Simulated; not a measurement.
# K on Ta(110): change of the work function

Wanted: Δφ(θ) for K/Ta(110), starting from the shortbridge site.

Method: plane-wave DFT, PBE-D3(BJ), built-in PAW, in the first sound run; inputs show where later runs differ.

This is a report of a sequence of runs, with most program output left out.

**1. The structure**

The cell holds 4 atoms: 4 Ta. Cell: a = 2.867 Å, b = 2.867 Å, c = 25.022 Å, α = 90.0°, β = 90.0°, γ = 70.5°. Vacuum lies along c.

Structure file:

```cif
data_structure
_symmetry_space_group_name_H-M 'P 1'
_symmetry_Int_Tables_number 1
_cell_length_a 2.8665
_cell_length_b 2.8665
_cell_length_c 25.0216
_cell_angle_alpha 90.000
_cell_angle_beta 90.000
_cell_angle_gamma 70.529
_cell_volume 193.85
loop_
_atom_site_label
_atom_site_type_symbol
_atom_site_fract_x
_atom_site_fract_y
_atom_site_fract_z
_atom_site_occupancy
Ta1 Ta 0.00000 0.00000 0.35969 1
Ta2 Ta 0.50000 0.50000 0.45323 1
Ta3 Ta 0.00000 0.00000 0.54677 1
Ta4 Ta 0.50000 0.50000 0.64031 1
```

**2. The clean slab**

The bare slab comes first, as the zero from which every change is counted. The two lowest layers are held at bulk places and the upper ones relax. The dipole correction removes the false field that a one-sided slab makes across the periodic vacuum, so each face gets a flat vacuum level of its own.

input.yaml reads:

```yaml
crystal:
  lattice:
    - [2.3405234457, -1.655, 0.0]
    - [2.3405234457, 1.655, 0.0]
    - [0.0, 0.0, 25.0215703372]
  atoms:
    - { symbol: Ta, position: [0.0, 0.0, 0.3596896549] }
    - { symbol: Ta, position: [0.5, 0.5, 0.453229885] }
    - { symbol: Ta, position: [0.0, 0.0, 0.546770115] }
    - { symbol: Ta, position: [0.5, 0.5, 0.6403103451] }
kpoints:
  mp_grid: { grid: [11, 11, 1] }
hamiltonian:
  xc: pbe
  dispersion: d3bj
scf:
  occupations: { method: fermi_dirac, width: 0.1 }
  convergence: { dr2_threshold: 1.0e-08 }
efield:
  axis: 3
  dipole_correction: true
  ramp_position: 0.97
  ramp_width: 0.06
relax:
  f_tol: 0.02
  max_steps: 60
  constraints: [{ sites: [0, 1] }]
output:
  write_potential: true
  write_density: true
  volumetric_format: npy
```

On the command line:

```
$ dft run input.yaml --threads 4 --pin off --max-ram 6144MiB --backend cpu --events-out ev --progress --plain --runs-dir out
```

Elapsed: 40 s, on 4 threads of Arm Neoverse N1, shared host; peak memory 0.59 GiB; 2.6 min of CPU time.

Relaxation path:

| step | energy less that of the first step (eV) | largest force component (eV/Å) |
| --- | --- | --- |
| 1 | 0.0000 | 0.5566 |
| 2 | -0.0175 | 0.5943 |
| 3 | -0.0362 | 0.0919 |
| 4 | -0.0364 | 0.0442 |
| 5 | -0.0369 | 0.0016 |

Forces are held to the 4 operations that the run works with; a distortion that breaks them can't arise in this run.

The atoms that moved most (Å):

| atom | dx | dy | dz | length |
| --- | --- | --- | --- | --- |
| Ta4 | 0.000 | 0.000 | -0.141 | 0.141 |
| Ta3 | 0.000 | 0.000 | -0.032 | 0.032 |

Final coordinates:

```xyz
4
Lattice="2.3405 -1.6550 0.0000 2.3405 1.6550 0.0000 0.0000 0.0000 25.0216" Properties=species:S:1:pos:R:3
Ta    0.0000    0.0000    9.0000
Ta    2.3405    0.0000   11.3405
Ta    0.0000    0.0000   13.6494
Ta    2.3405    0.0000   15.8802
```

Numbers from this step:

* energy at zero smearing: -39728.6125 eV
* work function, upper face: 4.756 eV
* work function, lower face: 4.825 eV
* dipole along the normal: 0.002952 e·Å
* step between the vacuum levels: -0.06894 eV

Running mean over 2.341 Å of the planar mean; the ramp of the sawtooth is left out. Table of electron's electrostatic potential energy less the Fermi level by z:

| z (Å) | electron's electrostatic potential energy less the Fermi level (eV) |
| --- | --- |
| 3.5 | 4.82 |
| 4.0 | 4.82 |
| 4.5 | 4.82 |
| 5.0 | 4.81 |
| 5.5 | 4.76 |
| 6.0 | 4.63 |
| 6.5 | 4.22 |
| 7.0 | 2.96 |
| 7.5 | -0.237 |
| 8.0 | -5.20 |
| 8.5 | -8.91 |
| 9.0 | -10.1 |
| 9.5 | -10.1 |
| 10.0 | -10.0 |
| 10.5 | -10.00 |
| 11.0 | -9.99 |
| 11.5 | -10.0 |
| 12.0 | -10.2 |
| 12.5 | -10.3 |
| 13.0 | -10.2 |
| 13.5 | -10.1 |
| 14.0 | -10.4 |
| 14.5 | -10.9 |
| 15.0 | -11.0 |
| 15.5 | -10.6 |
| 16.0 | -10.1 |
| 16.5 | -8.28 |
| 17.0 | -4.03 |
| 17.5 | 0.706 |
| 18.0 | 3.34 |
| 18.5 | 4.30 |
| 19.0 | 4.61 |
| 19.5 | 4.71 |
| 20.0 | 4.74 |
| 20.5 | 4.75 |
| 21.0 | 4.76 |
| 21.5 | 4.76 |

The relaxation took 5 steps and lowered the energy by 0.037 eV; the largest force on the free atoms ends at 0.0016 eV/Å.

The work function of the upper face is 4.76 eV.

**3. Adsorbate added, coverage 0.25 ML**

System of this step: KTa16 (K/Ta(110)). The cell holds 17 atoms: 16 Ta and 1 K. Its edges and angles: a = 5.733 Å, b = 5.733 Å, c = 28.525 Å, α = 90.0°, β = 90.0°, γ = 70.5°. Vacuum lies along c.

The clean slab as it ended is repeated in the plane and the adsorbate is set on one face; the cell's size fixes the coverage, and the k-mesh shrinks with it to keep the sampling density about even. Adsorbate and upper layers relax, since the dipole depends on the height.

input.yaml reads:

```yaml
crystal:
  lattice:
    - [4.6810468914, -3.31, 0.0]
    - [4.6810468914, 3.31, 0.0]
    - [0.0, 0.0, 28.5250081404]
  atoms:
    - { symbol: Ta, position: [0.0, 0.0, 0.3155126181] }
    - { symbol: Ta, position: [0.25, 0.25, 0.3975642493] }
    - { symbol: Ta, position: [0.0, 0.0, 0.4785049279] }
    - { symbol: Ta, position: [0.25, 0.25, 0.5567111267] }
    - { symbol: Ta, position: [0.0, 0.5, 0.3155126181] }
    - { symbol: Ta, position: [0.25, 0.75, 0.3975642493] }
    - { symbol: Ta, position: [0.0, 0.5, 0.4785049279] }
    - { symbol: Ta, position: [0.25, 0.75, 0.5567111267] }
    - { symbol: Ta, position: [0.5, 0.0, 0.3155126181] }
    - { symbol: Ta, position: [0.75, 0.25, 0.3975642493] }
    - { symbol: Ta, position: [0.5, 0.0, 0.4785049279] }
    - { symbol: Ta, position: [0.75, 0.25, 0.5567111267] }
    - { symbol: Ta, position: [0.5, 0.5, 0.3155126181] }
    - { symbol: Ta, position: [0.75, 0.75, 0.3975642493] }
    - { symbol: Ta, position: [0.5, 0.5, 0.4785049279] }
    - { symbol: Ta, position: [0.75, 0.75, 0.5567111267] }
    - { symbol: K, position: [0.0, 0.25, 0.6844873819] }
kpoints:
  mp_grid: { grid: [6, 6, 1] }
hamiltonian:
  xc: pbe
  dispersion: d3bj
scf:
  occupations: { method: fermi_dirac, width: 0.1 }
  convergence: { dr2_threshold: 1.0e-08 }
efield:
  axis: 3
  dipole_correction: true
  ramp_position: 0.97
  ramp_width: 0.06
relax:
  f_tol: 0.02
  max_steps: 60
  constraints: [{ sites: [0, 1, 4, 5, 8, 9, 12, 13] }]
output:
  bader: true
  dos: { projected: true, e_range: [-8, 4] }
  write_potential: true
  write_density: true
  volumetric_format: npy
  elf: true
```

The job ended after 14 min (4 threads; peak memory 3.8 GiB).

Relaxation path:

| step | energy less that of the first step (eV) | largest force component (eV/Å) |
| --- | --- | --- |
| 1 | 0.0000 | 0.6070 |
| 2 | -0.0470 | 0.5711 |
| 3 | -0.1625 | 0.3494 |
| 4 | -0.2074 | 0.0651 |
| 5 | -0.2099 | 0.0213 |
| 6 | -0.2100 | 0.0056 |

Forces are held to the 2 operations that the run works with; a distortion that breaks them can't arise in this run.

The atoms that moved most (Å):

| atom | dx | dy | dz | length |
| --- | --- | --- | --- | --- |
| K17 | 0.000 | 0.000 | -0.510 | 0.510 |
| Ta16 | -0.002 | -0.005 | 0.054 | 0.054 |
| Ta8 | 0.002 | 0.005 | 0.054 | 0.054 |
| Ta12 | -0.005 | 0.001 | -0.014 | 0.015 |
| Ta4 | 0.005 | -0.001 | -0.014 | 0.015 |
| Ta11 | 0.002 | -0.008 | -0.005 | 0.010 |
| Ta15 | -0.002 | 0.008 | -0.005 | 0.010 |
| Ta7 | -0.001 | 0.008 | -0.004 | 0.009 |

Final coordinates:

```xyz
17
Lattice="4.6810 -3.3100 0.0000 4.6810 3.3100 0.0000 0.0000 0.0000 28.5250" Properties=species:S:1:pos:R:3
Ta    0.0000    0.0000    9.0000
Ta    2.3405    0.0000   11.3405
Ta    0.0014   -0.0076   13.6452
Ta    2.3457   -0.0008   15.8660
Ta    2.3405    1.6550    9.0000
Ta    4.6810    1.6550   11.3405
Ta    2.3391    1.6626   13.6452
Ta    4.6830    1.6604   15.9338
Ta    2.3405   -1.6550    9.0000
Ta    4.6810   -1.6550   11.3405
Ta    2.3422   -1.6633   13.6441
Ta    4.6758   -1.6542   15.8660
Ta    4.6810    0.0000    9.0000
Ta    7.0216    0.0000   11.3405
Ta    4.6794    0.0083   13.6441
Ta    7.0196   -0.0054   15.9338
K     1.1703    0.8275   19.0152
```

This step gave:

| Item | Value |
| --- | --- |
| energy at zero smearing | -160453.4720 eV |
| work function, upper face | 1.448 eV |
| work function, lower face | 4.792 eV |
| dipole along the normal | 0.5726 e·Å |
| step between the vacuum levels | -3.344 eV |

Running mean over 2.341 Å of the planar mean; the ramp of the sawtooth is left out. The electron's electrostatic potential energy less the Fermi level by z:

| z (Å) | electron's electrostatic potential energy less the Fermi level (eV) |
| --- | --- |
| 4 | 4.79 |
| 5 | 4.77 |
| 6 | 4.60 |
| 7 | 2.95 |
| 8 | -5.20 |
| 9 | -10.1 |
| 10 | -10.0 |
| 11 | -9.98 |
| 12 | -10.2 |
| 13 | -10.2 |
| 14 | -10.3 |
| 15 | -10.8 |
| 16 | -10.0 |
| 17 | -4.59 |
| 18 | 0.751 |
| 19 | 0.0217 |
| 20 | 0.0757 |
| 21 | 1.14 |
| 22 | 1.37 |
| 23 | 1.42 |
| 24 | 1.44 |
| 25 | 1.45 |

The density of states has structure finer than the step of the table below, so its rows give means over 0.25 eV, whole bins alone (the curve runs from -8 to 1.92 eV). Peaks (eV: height): -1.500: 54.4, -1.440: 39.3, -1.230: 45.5, -1.140: 34.8, -1.050: 33.8, -0.810: 30.3, -0.330: 32.5.

Table of density of states by energy, zero at the Fermi level; means over each step:

energy (eV), density of states (states/eV a cell) and a bar:
```
    -7.75        0.0 
    -7.50        0.2 
    -7.25        0.9 #
    -7.00        0.9 #
    -6.75        0.9 #
    -6.50        0.9 #
    -6.25        1.7 #
    -6.00        2.3 ##
    -5.75        2.4 ##
    -5.50        2.4 ##
    -5.25        1.5 #
    -5.00        3.4 ###
    -4.75        4.5 ####
    -4.50        4.9 ####
    -4.25        7.4 #######
    -4.00       10.0 #########
    -3.75       11.1 ##########
    -3.50       10.2 #########
    -3.25       14.8 #############
    -3.00       18.4 #################
    -2.75       14.2 #############
    -2.50       10.8 ##########
    -2.25        9.5 #########
    -2.00        8.0 #######
    -1.75        7.2 #######
    -1.50       33.4 ##############################
    -1.25       31.9 #############################
    -1.00       25.8 #######################
    -0.75       24.9 ######################
    -0.50       22.9 #####################
    -0.25       26.7 ########################
     0.00       22.6 ####################
     0.25       18.5 #################
     0.50       11.9 ###########
     0.75       14.9 #############
     1.00       13.4 ############
     1.25       12.3 ###########
     1.50       11.7 ###########
     1.75       13.4 ############
```

Projected DOS per atom over height of the atomic layer and energy from the Fermi level. Layers: Ta4 Ta4 Ta4 Ta4 K from below.

Ten even steps from '_' (0.00 states/eV) to '@' (2.05 states/eV), each cell a mean:
```
==::::==..
--::::==::
==::::====
==::::==::
##++++##..
@@**++**__
%%**++@@::
%%@@@@@@..
::..::::__
----::--__
======--__
--==++==__
::----::__
..----::__
........__
__________
__________
__________
__________
__________
__________
__________
```
Columns: height of the atomic layer (Å) from 9 to 19.0 (not evenly spaced); rows upwards: energy from the Fermi level (eV) from -7.96 to 1.95.

ELF in the ca plane at fractional y = 0.250, with atoms of Ta and K within 0.2 Å of it. It is the smooth field of the valence electrons, not physical close to the nuclei.

Ten even steps from '0' (0.00) to '9' (0.87), each cell a mean:
```
45532223554334553333341179899840000110000000
45325663344334533665221049999620000100000000
54247676245445436667411014675200000000000000
55266147335456437327611100111000000000000000
54247676245445436667411210000000000000000000
45324653354334533665212332100000000000000000
45532233554334553332334443211110000000000000
45543334654334554333344443221110000000000000
45423432454334543443223332110000000000000000
44336774245345425777312221000000000000000000
54257357335445437437611100000000000000000000
55257357335445437437611001342100000000000000
44237774245345425776311027997410000100000000
45422432454334542343231169999730000110000000
45543334664334554333451289789840000110000000
```
Columns run along c (16.0 Å, from fractional 0.33 to 0.89 of the cell), rows up along a (5.7 Å). Atoms in or near the plane, at fractional coordinates: Ta at (0.40, 0.25), Ta at (0.56, 0.25), Ta at (0.40, 0.75), Ta at (0.56, 0.75), K at (0.67, 0.00).

Electrostatic potential energy in the ca plane at fractional y = 0.250, with atoms of Ta and K within 0.2 Å of it. With pseudopotentials it is smooth inside the atoms' cores, unlike the true potential.

Ten even steps from '0' (-57 eV) to '9' (8 eV), each cell a mean:
```
99998889999999999888999973224899999999999999
99975457899999987546899986557899999999999999
99852014799999974002689998888999999999999999
99850003799999972001589999999999999999999999
99862014799999974002689999999999999999999999
99976457899999987546899999999999999999999999
99998889999999999888999999999999999999999999
99999889999999999889999999999999999999999999
99987678999999998667899999999999999999999999
99864235899999985224799999999999999999999999
99851003799999972001589999999999999999999999
99851003799999973001589999999999999999999999
99864235899999985224799998778999999999999999
99987678999999998767899975335899999999999999
99999899999999999989999963114799999999999999
```
Columns run along c (16.0 Å, from fractional 0.33 to 0.89 of the cell; values clipped at the 3rd and 97th percentile), rows up along a (5.7 Å). Atoms in or near the plane, at fractional coordinates: Ta at (0.40, 0.25), Ta at (0.56, 0.25), Ta at (0.40, 0.75), Ta at (0.56, 0.75), K at (0.67, 0.00).

Valence density in the ca plane at fractional y = 0.250, with atoms of Ta and K within 0.2 Å of it. It is the smooth field of the valence electrons, not physical close to the nuclei.

Ten even steps from '0' (0.0 e/Å³) to '9' (4.3 e/Å³), each cell a mean:
```
00000100000000000010000015984100000000000000
00012431000000001442000002431000000000000000
00027994100000015997200000000000000000000000
00049896100000017999300000000000000000000000
00027994100000015997200000000000000000000000
00012431000000001442000000000000000000000000
00000100000000000110000000000000000000000000
00000000000000000000000000000000000000000000
00001210000000001221000000000000000000000000
00015762000000013774100000000000000000000000
00039995100000016998300000000000000000000000
00039995100000016998300000000000000000000000
00015862000000013774100001210000000000000000
00001210000000001111000014763000000000000000
00000000000000000000000026995100000000000000
```
Columns run along c (16.0 Å, from fractional 0.33 to 0.89 of the cell), rows up along a (5.7 Å). Atoms in or near the plane, at fractional coordinates: Ta at (0.40, 0.25), Ta at (0.56, 0.25), Ta at (0.40, 0.75), Ta at (0.56, 0.75), K at (0.67, 0.00).

The relaxation took 6 steps and lowered the energy by 0.21 eV; the largest force on the free atoms ends at 0.0056 eV/Å.

By hand: a sheet of dipoles makes a step −p/(ε₀A) in the electron's potential. With e/ε₀ = 180.95 V·Å, p = 0.5726 e·Å and A = 30.99 Å², that is −180.95 × (0.5726) / 30.99 = -3.344 eV, and the two vacuum levels of the run differ by -3.344 eV.

The covered face has 1.45 eV, -3.31 eV against the clean one; the bare back face has moved by -0.03 eV, a measure of how thin the slab is.

**4. The covered slab, coverage 0.5 ML**

System of this step: KTa8 (K/Ta(110)). The cell holds 18 atoms: 16 Ta and 2 K. Cell: a = 5.733 Å, b = 5.733 Å, c = 28.525 Å, α = 90.0°, β = 90.0°, γ = 70.5°. Vacuum lies along c.

Another coverage, to see how the dipoles act on each other as their distance changes.

input.yaml, as its differences from that of step 3:

```diff
@@ -23,2 +23,3 @@
     - { symbol: K, position: [0.0, 0.25, 0.6844873819] }
+    - { symbol: K, position: [0.5, 0.75, 0.6844873819] }
 kpoints:
@@ -46,2 +47 @@
   volumetric_format: npy
-  elf: true
```

Run time: 13 min. Hardware: 4 threads; peak memory 4 GiB; 52 min of CPU time.

The steps of the relaxation:

| step | energy less that of the first step (eV) | largest force component (eV/Å) |
| --- | --- | --- |
| 1 | 0.0000 | 0.4177 |
| 2 | -0.1458 | 0.2607 |
| 3 | -0.2104 | 0.0985 |
| 4 | -0.2134 | 0.0812 |
| 5 | -0.2151 | 0.0018 |

Forces are held to the 4 operations that the run works with; a distortion that breaks them can't arise in this run.

The atoms that moved most (Å):

| atom | dx | dy | dz | length |
| --- | --- | --- | --- | --- |
| K18 | 0.000 | 0.000 | -0.409 | 0.409 |
| K17 | 0.000 | 0.000 | -0.409 | 0.409 |
| Ta12 | 0.001 | 0.007 | 0.017 | 0.018 |
| Ta16 | -0.001 | -0.007 | 0.017 | 0.018 |
| Ta4 | -0.001 | -0.007 | 0.017 | 0.018 |
| Ta8 | 0.001 | 0.007 | 0.017 | 0.018 |

Final coordinates:

```
Ta K
1.0
     4.68105   -3.31000    0.00000
     4.68105    3.31000    0.00000
     0.00000    0.00000   28.52501
Ta K
16 2
Cartesian
  0.0000 0.0000 9.0000
  2.3405 0.0000 11.3405
  0.0005 0.0006 13.6459
  2.3396 -0.0071 15.8972
  2.3405 1.6550 9.0000
  4.6810 1.6550 11.3405
  2.3400 1.6544 13.6459
  4.6820 1.6621 15.8972
  2.3405 -1.6550 9.0000
  4.6810 -1.6550 11.3405
  2.3400 -1.6556 13.6459
  4.6820 -1.6479 15.8972
  4.6810 0.0000 9.0000
  7.0216 0.0000 11.3405
  4.6816 0.0006 13.6459
  7.0206 -0.0071 15.8972
  1.1703 0.8275 19.1155
  5.8513 0.8275 19.1155
```

Numbers from this step:

```
energy at zero smearing        : -161991.4751 eV
work function, upper face      : 2.526 eV
work function, lower face      : 4.802 eV
dipole along the normal        : 0.3897 e·Å
step between the vacuum levels : -2.275 eV
```

Running mean over 2.341 Å of the planar mean; the ramp of the sawtooth is left out. Electron's electrostatic potential energy less the Fermi level against z:

z (Å), electron's electrostatic potential energy less the Fermi level (eV) and a bar from the least value:
```
        4        4.8 ##############################
        5        4.8 ##############################
        6        4.6 ##############################
        7        3.0 ##########################
        8       -5.2 ###########
        9      -10.1 #
       10      -10.0 ##
       11      -10.0 ##
       12      -10.2 #
       13      -10.2 #
       14      -10.3 #
       15      -10.8 
       16      -10.1 ##
       17       -4.8 ############
       18       -0.9 ###################
       19       -2.9 ###############
       20       -2.1 #################
       21        1.1 #######################
       22        2.1 #########################
       23        2.4 #########################
       24        2.5 ##########################
       25        2.5 ##########################
```

The density of states has structure finer than the step of the table below, so its rows give means over 0.25 eV, whole bins alone (the curve runs from -8 to 1.8 eV). Peaks (eV: height): -1.500: 59.1, -1.440: 40.3, -1.290: 37.6, -1.050: 31.7, -0.810: 30.0, -0.330: 35.3, -0.090: 37.3.

The density of states by energy, zero at the Fermi level; means over each step:

| energy (eV) | density of states (states/eV a cell) |
| --- | --- |
| -7.75 | 0 |
| -7.50 | 0.254 |
| -7.25 | 0.895 |
| -7.00 | 0.868 |
| -6.75 | 0.942 |
| -6.50 | 0.944 |
| -6.25 | 1.73 |
| -6.00 | 2.31 |
| -5.75 | 2.38 |
| -5.50 | 2.41 |
| -5.25 | 1.48 |
| -5.00 | 3.45 |
| -4.75 | 4.51 |
| -4.50 | 5.52 |
| -4.25 | 7.27 |
| -4.00 | 10.1 |
| -3.75 | 10.8 |
| -3.50 | 10.5 |
| -3.25 | 14.5 |
| -3.00 | 18.5 |
| -2.75 | 14.3 |
| -2.50 | 11.0 |
| -2.25 | 9.67 |
| -2.00 | 7.88 |
| -1.75 | 9.18 |
| -1.50 | 35.6 |
| -1.25 | 28.8 |
| -1.00 | 25.8 |
| -0.75 | 23.9 |
| -0.50 | 22.9 |
| -0.25 | 27.6 |
| 0.00 | 24.1 |
| 0.25 | 18.2 |
| 0.50 | 15.4 |
| 0.75 | 14.1 |
| 1.00 | 15.1 |
| 1.25 | 12.3 |
| 1.50 | 13.2 |

Projected DOS per atom over height of the atomic layer and energy from the Fermi level. Layers: Ta4 Ta4 Ta4 Ta4 K2 from below.

Ten even steps from '_' (0.00 states/eV) to '@' (1.93 states/eV), each cell a mean:
```
==::::==..
--::::==..
==::::==::
**==--**::
@@**##%%..
@@**++**__
@@%%##@@__
**##%%@@--
::....--__
--------__
==****==__
--======__
::--==::__
..::::..__
........__
__________
__________
__________
__________
__________
__________
__________
```
Columns: height of the atomic layer (Å) from 9 to 19.1 (not evenly spaced); rows upwards: energy from the Fermi level (eV) from -7.96 to 1.75.

The relaxation took 5 steps and lowered the energy by 0.22 eV; the largest force on the free atoms ends at 0.0018 eV/Å.

The covered face has 2.53 eV, -2.23 eV against the clean one; the bare back face has moved by -0.02 eV, a measure of how thin the slab is.

**5. Work function against coverage**

This step: plane-wave DFT, PBE-D3(BJ), built-in PAW; work function against coverage.

The runs are now put side by side.

Numbers from this step:

* work function of the clean face: 4.756 eV
* largest change of the work function: -3.308 eV

Table of work function of the covered face by coverage:

| coverage (adsorbates/nm²) | work function of the covered face (eV) |
| --- | --- |
| 0.00 | 4.76 |
| 3.23 | 1.45 |
| 6.45 | 2.53 |

The dipole per adsorbate comes from the change of the cell's dipole. Coverage, by row:

| coverage (1/nm²) | coverage (ML) | work function (eV) | change (eV) | dipole per adsorbate, positive end outwards (debye) | mean height of the added atoms over the highest substrate atom (Å) |
| --- | --- | --- | --- | --- | --- |
| 3.227 | 0.25 | 1.448 | -3.308 | 2.694 | 3.081 |
| 6.454 | 0.5 | 2.526 | -2.23 | 0.907 | 3.218 |

(Part 1 of 2 ends here.)

[Logs are printed without paths, hosts, clocks, repeated set-up lines and the standing remarks that a program may print on its own settings, such as how far it seeks lower states.]

[Hosts, paths, dates, database ids (printed as entryN), source tags and the programs' standing remarks are cut or masked in the printed files.]

[Maps of the electrostatic potential energy from the program leave out the sawtooth potential of an applied field or a dipole correction, so their vacuum need not be flat; planar profiles and work functions include it.]

[The density of states shown here was stored with 400 of the rows of the run's finer table, so its peaks can read low, often by over a quarter, or be missed, and its means over a window can be off by a tenth or more.]
